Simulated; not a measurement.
Some values are withheld and marked by numbers in brackets.

```
The perfect W wire along [110], 23 atoms a period
1.0
    16.31000    0.00000    0.00000
     0.00000   15.76600    0.00000
     0.00000    0.00000    4.36008
W
23
Direct
  0.29838 0.50000 0.00000
  0.40141 0.64327 0.00000
  0.50000 0.50000 0.00000
  0.50000 0.77915 0.00000
  0.59859 0.64327 0.00000
  0.70162 0.50000 0.00000
  0.21362 0.50000 0.50000
  0.30863 0.36796 0.50000
  0.30863 0.63205 0.50000
  0.40691 0.22858 0.50000
  0.40065 0.50000 0.50000
  0.40691 0.77143 0.50000
  0.50000 0.35562 0.50000
  0.50000 0.64439 0.50000
  0.59309 0.22858 0.50000
  0.59935 0.50000 0.50000
  0.59309 0.77143 0.50000
  0.69137 0.36796 0.50000
  0.69137 0.63205 0.50000
  0.78638 0.50000 0.50000
  0.40141 0.35674 0.00000
  0.50000 0.22085 0.00000
  0.59859 0.35674 0.00000
# method: DFT PBE, plane waves, PAW; relaxation of a wire's period; PAW set soft_1 (and 1 further level or step)
# program: unnamed code
# settings of one run: cutoff 420 eV, 1×1×18 k-mesh, Fermi-Dirac occupations, smearing width 0.05 eV, PAW set soft 1
# cost: 2 runs, 17 min in all on 4 threads of Arm Neoverse V1, shared host (the runs of this entry)
# notes: Values taken over the cell’s volume include its vacuum. Spin-orbit coupling is left out. Spin-orbit coupling is left out, which matters for the bands of heavy atoms.
# cell length, PBE: 4.360 Å
# ballistic conductance by band crossings, a lower bound, PBE: [1]
```

**Question.** What are the withheld values?

[1] ballistic conductance by band crossings, a lower bound, PBE (W wire along [110], 23 atoms a period): 5 G₀. Under PBE the cell's length is 4.36 Å, and the bands cross the Fermi level 5 times between Γ and Z, which gives a perfect wire at least 5 G₀ (opposite crossings within one step of the path cancel in such a count).

[Logs are printed without paths, hosts, clocks, repeated set-up lines and the standing remarks that a program may print on its own settings, such as how far it seeks lower states.]

[Hosts, paths, dates, database ids (printed as entryN), source tags and the programs' standing remarks are cut or masked in the printed files.]
